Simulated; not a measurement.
# What other settings do to the phonons of TlBiSe3 (model cell, started as cubic perovskite with Bi in the octahedra), part 2 of 2

Wanted: the effect of changed and faulty phonon settings on TlBiSe3 (model cell, started as cubic perovskite with Bi in the octahedra).

DFT PBEsol, scalar-relativistic, plane waves, PAW; PAW set soft_1.

So far, highest frequency on the path or at a solved wavevector (cm⁻¹): step 3 (response at finite wavevector) 178.

The structure was built from a prototype and need not be the compound's stable phase.

### 4. Test: SCF threshold 0.001 eV

The change under test: SCF threshold 0.001 eV. Left out, the threshold of a response run is 1e-10 eV or tighter, since second derivatives need a tighter ground state than energies do; the typed value is looser. Against the base run the input also has a cap on SCF iterations.

input.yaml reads:

```yaml
crystal:
  lattice:
    - [5.4560481392, 0.0, 0.0]
    - [0.0, 5.4560481392, 0.0]
    - [0.0, 0.0, 5.4560481392]
  atoms:
    - { symbol: Tl, position: [0.0, 0.0, 0.0] }
    - { symbol: Bi, position: [0.5, 0.5, 0.5] }
    - { symbol: Se, position: [0.5, 0.5, 0.0] }
    - { symbol: Se, position: [0.5, 0.0, 0.5] }
    - { symbol: Se, position: [0.0, 0.5, 0.5] }
kpoints:
  mp_grid: { grid: [8, 8, 8] }
hamiltonian:
  xc: pbesol
  pseudopotentials: { kind: paw, paw: { folder: soft_1 }, xc_functional: pbe }
scf:
  occupations: { method: methfessel_paxton, width: 0.2 }
  max_iter: 50
  convergence: { dr2_threshold: 0.001 }
output:
  eigenvalues: true
phonons:
  method: dfpt
  qmesh: [2, 2, 2]
  temperatures: { t_max: 1000, t_step: 50 }
  qpath:
    path:
      - [[0.0, 0.0, 0.0], [0.0, 0.5, 0.0], [0.5, 0.5, 0.0], [0.0, 0.0, 0.0], [0.5, 0.5, 0.5], [0.0, 0.5, 0.0]]
      - [[0.5, 0.5, 0.5], [0.5, 0.5, 0.0]]
    npoints: 10
```

Run with:

```sh
> dft run input.yaml --threads 4 --pin off --max-ram 16384MiB --backend cpu --events-out ev --progress --plain --runs-dir out
```

Numbers of over 12 decimals in the logs are rounded to 6 here.

The program printed:

```text
Engine: dft, aarch64-unknown-linux-gnu
Pseudopotentials: kind: paw
Pseudopotential: Tl, paw, valence charge 13, recommended cutoff 420 eV (normal), soft_1/Tl.paw
Pseudopotential: Bi, paw, valence charge 15, recommended cutoff 420 eV (normal), soft_1/Bi.paw
Pseudopotential: Se, paw, valence charge 16, recommended cutoff 420 eV (normal), soft_1/Se.paw
Functional definition: PBEsol
  exchange = pbesol_x
  correlation = pbesol_c
Crystal: 5 atoms, lattice volume = 162.418 Å³
Basis set: ecut = 420 eV, 3191 PW (Γ), exchange–correlation on 80×80×80 points (8 copies of the dense FFT grid, shifted against one another)
Bands: 46, of which v1, the nominal top of the filled ones, is band 38 counted from 1 (37 counted from 0)
Symmetry: 48 space group operations
k-points: 35 of 512
Non-local potential: Tl, projectors of the file, l = 0: 2, l = 1: 2, l = 2: 2, l = 3: 1
Non-local potential: Bi, projectors of the file, l = 0: 2, l = 1: 2, l = 2: 2, l = 3: 1
Non-local potential: Se, projectors of the file, l = 0: 2, l = 1: 2, l = 2: 3, l = 3: 1
PAW form: soft (Blöchl's): semilocal exchange-correlation on the pseudo side does not see the compensation charge
PAW frozen core: Tl, regenerated for the run's functional, and the local potential with it (the file was generated under x = pbe(κ = 0.804, μ = 0.219515), c = pbe(β = 0.066725))
PAW frozen core: Bi, regenerated for the run's functional, and the local potential with it (the file was generated under x = pbe(κ = 0.804, μ = 0.219515), c = pbe(β = 0.066725))
PAW frozen core: Se, regenerated for the run's functional, and the local potential with it (the file was generated under x = pbe(κ = 0.804, μ = 0.219515), c = pbe(β = 0.066725))
PAW one-centre angular grid: Tl, 590 points (default); XC on 64 Gauss nodes
PAW one-centre angular grid: Bi, 590 points (default); XC on 64 Gauss nodes
PAW one-centre angular grid: Se, 590 points (default); XC on 64 Gauss nodes
Initial density: superposition of atomic densities (chi_scale 0.1, normalization cell, long waves kept (reshape's long-wave potential 0.03 eV rms))
Initial wavefunctions: pseudopotential atomic-orbital guess
Functional: x = pbesol(κ = 0.804, μ = 0.123457), c = pbesol(β = 0.046)
SCF iter   1: F=—  HF=-39814.899649 eV  |F-HF|=—  |Δ(HF+E_count)|=         —  Δρ=2.93e-2  dr2=2.63e0  ethr=3.10e-3  ⟨swp⟩=6.7  Hψ=6346  notcnv=0
preconditioner: auto → LDOS  [metal: Δε(μ)=0.018 eV  Ē_g=11.046 eV  σ=0.200 eV  W_gap=0.08  n_scr=32 (ndim 8)  ℏωp=17.5 eV  f_vac=0.039  D(μ)=5.41/eV (n_scr^D=32)  β→1.0]
SCF iter   2: F=—  HF=-39814.064992 eV  |F-HF|=—  |Δ(HF+E_count)|=   8.35e-1  S|Δr|=    0.00e0  Δρ=1.92e-2  dr2=5.38e-1  ethr=3.10e-3  ⟨swp⟩=3.1  Hψ=2861  notcnv=0  defer=63
SCF iter   3: F=—  HF=-39813.862983 eV  |F-HF|=—  |Δ(HF+E_count)|=   2.02e-1  S|Δr|=    0.00e0  Δρ=4.32e-3  dr2=5.46e-2  ethr=7.07e-4  ⟨swp⟩=3.9  Hψ=3482  notcnv=0  defer=63
SCF iter   4: F=—  HF=-39813.842999 eV  |F-HF|=—  |Δ(HF+E_count)|=   2.00e-2  S|Δr|=    0.00e0  Δρ=9.10e-4  dr2=3.63e-3  ethr=7.19e-5  ⟨swp⟩=2.0  Hψ=2020  notcnv=0  defer=63
SCF iter   5: F=—  HF=-39813.842128 eV  |F-HF|=—  |Δ(HF+E_count)|=   8.70e-4  S|Δr|=    0.00e0  Δρ=1.94e-4  dr2=1.32e-4  ethr=4.78e-6  ⟨swp⟩=2.0  Hψ=2377  notcnv=0  defer=63
SCF iter   6: F=-39813.842069 eV  HF=-39813.842076 eV  |F-HF|=7.69e-6  |Δ(HF+E_count)|=   5.21e-5  S|Δr|=    0.00e0  Δρ=5.64e-5  dr2=3.86e-6  ethr=1.74e-7  ⟨swp⟩=15.7  Hψ=14678  notcnv=0
SCF 1 converged in 6 iterations: F = -39813.842069 eV  dr2 = 3.86e-6
[...]
the response reads at least the filled bands of the reference SCF and the lowest empty band at each k-point, and that SCF's band table does not vouch for those bands. The notice of the band table in this run's record says why
[...]
SCF 2 converged in 2 iterations: F = -39813.842070 eV  dr2 = 1.59e-6
[...]
phonons: the bands overlap, so this run is a metal and interpolates without the dipole-dipole term. If the crystal is really an insulator or semiconductor, its LO-TO splitting is missing
NSCF: frozen V_eff on 35 k-points
WARN: eigensolver did not converge (k=10): 1 band(s) unlocked after 20 sweeps at ethr=1.17e-12 eV (storage-precision floor; scheduled 1.00e-12 eV) (lowest unlocked band 45, counted from 0; max residual 8.21e-6 eV among the unlocked bands, 8.21e-6 eV over every band; other slots of this pass that fall short are told together in one closing line; warning suppressed until the next SCF loop or pass starts)
WARN: eigensolver did not converge in 17 slots of this pass, the one above among them; of largest residual over every band (k=30): 1 band(s) unlocked (lowest unlocked band 45, counted from 0; max residual 5.27e-3 eV among the unlocked bands, 5.27e-3 eV over every band); of lowest unlocked band (k=10): band 45
NSCF: frozen V_eff on 125 k-points
DFPT response loops at q = (0, 0, 0) (fractional): preconditioner auto → Kerker (q_TF=auto, 2.404 Å⁻¹) (partly filled bands, converged f_vac=0.042); β = 1.00, the filter's whole step (`scf.mixing.beta` (0.50) is not read by the response loops under this deck's `scf.mixing.preconditioner`; to damp them name `kerker` or `kerker_dos`, under which they read `scf.mixing.beta`, and type it under 1.00, their step now; both keys bind the ground state too); Broyden in place of MSR1
NSCF: frozen V_eff on 250 k-points
DFPT response loops at q = (0, 0, -0.5) (fractional): mixed as the last ones told, above
```

It took 4.5 min on 4 threads of Arm Neoverse V2, shared host; peak memory 2.4 GiB.

The run was cut off at its time limit.

The program's message: “Warning:”

The fault put into the input: an SCF threshold too loose for phonons.

### 5. Summary of results

* highest optical mode at the zone centre (no LO-TO term), base: 150 cm⁻¹
* lowest optical zone-centre mode, base: -72.2 cm⁻¹

**Reading.** With SCF threshold 0.001 eV the run was stopped at its time limit after 272 s, which says nothing on the setting. The base run itself has imaginary modes: it ran to its end, but the structure is not a minimum. With no gap, or one that is small against the smearing, the frequencies hang on the k mesh and the smearing, most of all near Kohn anomalies. Spin-orbit coupling is left out, which can matter for the heavy elements here. The PAW files were made for PBE and serve the other functionals too. A phonon run warned that its eigensolver left some bands unconverged in a pass. The starting cell was built on a prototype and not taken from a measurement, so the phase need not exist. These are harmonic frequencies at zero temperature: anharmonic shifts, linewidths and thermal expansion are left out.

[Logs are printed without paths, hosts, clocks, repeated set-up lines and the standing remarks that a program may print on its own settings, such as how far it seeks lower states.]

[Hosts, paths, dates, database ids (printed as entryN), source tags and the programs' standing remarks are cut or masked in the printed files.]
